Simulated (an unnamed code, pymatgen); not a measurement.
# Simulating diffraction from FeTe4Pb3

Aim: the powder lines of FeTe4Pb3, from the structure by a short script. A made-up structure: cell and coordinates come from a PBEsol relaxation of a made-up starting structure.

Library: pymatgen 2026.9.24; kinematic powder neutron diffraction, constant wavelength, bound coherent scattering lengths of natural elements, Lorentz factor 1/(sin² θ cos θ), nuclear scattering alone.

## Run 1: neutrons of λ = 2.52 Å

POSCAR:

```
sample
1.0
    4.3276577900     0.0000000000     0.0000000000
   -2.1638289000     3.7478615900     0.0000000000
    0.0000000000     0.0000000000    55.5147862000
Pb Te Fe
9 12 3
Direct
0.33333333 0.66666667 0.15443000
0.00000000 0.00000000 0.24759000
0.00000000 0.00000000 0.00688000
0.00000000 0.00000000 0.48776000
0.66666667 0.33333333 0.58092000
0.66666667 0.33333333 0.34022000
0.66666667 0.33333333 0.82109000
0.33333333 0.66666667 0.91426000
0.33333333 0.66666667 0.67355000
0.66666667 0.33333333 0.03736000
0.33333333 0.66666667 0.09235000
0.00000000 0.00000000 0.18476000
0.66666667 0.33333333 0.27788000
0.33333333 0.66666667 0.37070000
0.00000000 0.00000000 0.42568000
0.66666667 0.33333333 0.51809000
0.33333333 0.66666667 0.61121000
0.00000000 0.00000000 0.70403000
0.66666667 0.33333333 0.75901000
0.33333333 0.66666667 0.85142000
0.00000000 0.00000000 0.94455000
0.66666667 0.33333333 0.08329000
0.33333333 0.66666667 0.41662000
0.00000000 0.00000000 0.74995000
```

Contents of run.py:

```python
from pymatgen.analysis.diffraction.neutron import NDCalculator
from pymatgen.core import Structure

s = Structure.from_file("POSCAR")
print(s.composition.formula, "|", len(s), "sites | density %.3f g/cm^3" % s.density)
calc = NDCalculator(wavelength=2.52, debye_waller_factors={"Pb": 0.94, "Te": 1.25, "Fe": 1.45})
pat = calc.get_pattern(s, two_theta_range=(0, 80))
print("2theta      d       I   hkl x multiplicity")
for tt, d, i, hkls in zip(pat.x, pat.d_hkls, pat.y, pat.hkls):
    if i >= 2:
        print("%7.3f %7.4f %7.2f  " % (tt, d, i) + " ".join("(" + " ".join(map(str, h["hkl"])) + ")x%d" % h["multiplicity"] for h in hkls))
```

```console
$ python run.py
```

```text
Fe3 Te12 Pb9 | 24 sites | density 6.572 g/cm^3
2theta      d       I   hkl x multiplicity
  7.809 18.5049   14.81  (0 0 0 3)x2
 15.654  9.2525    2.07  (0 0 0 6)x2
 23.574  6.1683    2.72  (0 0 0 9)x2
 31.609  4.6262   26.91  (0 0 0 12)x2
 39.809  3.7010    4.42  (0 0 0 15)x2
 40.759  3.6183  100.00  (1 0 -1 4)x12
 43.659  3.3885    2.69  (1 0 -1 7)x12
 44.927  3.2976   11.09  (1 0 -1 8)x12
 48.226  3.0842    2.17  (0 0 0 18)x2
 53.142  2.8169   19.83  (1 0 -1 13)x12
 56.931  2.6436    4.67  (0 0 0 21)x2
 59.323  2.5461   41.11  (1 0 -1 16)x12
 61.562  2.4621   27.85  (1 0 -1 17)x12
 66.011  2.3131    2.46  (0 0 0 24)x2
 66.295  2.3043    9.70  (1 0 -1 19)x12
 68.787  2.2306   16.69  (1 0 -1 20)x12
 71.225  2.1638   68.79  (2 -1 -1 0)x6
 74.020  2.0932    5.26  (1 0 -1 22)x12
 76.208  2.0418    2.06  (2 -1 -1 9)x12
 76.766  2.0293    5.81  (1 0 -1 23)x12
```

Run time: 1.6 s on 4 threads of Arm Neoverse V1, with other jobs on the host, peak memory 0.17 GiB.

20 lines are printed; the strongest is 104 at 40.76° (d = 3.618 Å).

**Reading.** The cell of run 1 is trigonal, R3m. All indices obey -h+k+l=3n, so the lattice is rhombohedrally centred (R). The space group sets no further condition on zones or rows. Absences alone leave R3, R-3, R32, R3m and R-3m; intensities must choose among them. pymatgen writes hexagonal indices with four numbers and prints one member of each family of equal d, which need not be the member that the centring allows; its multiplicities count absent members too.

[Logs are printed without paths, hosts, clocks, repeated set-up lines and the standing remarks that a program may print on its own settings, such as how far it seeks lower states.]

[A formula made up here can match a known compound.]
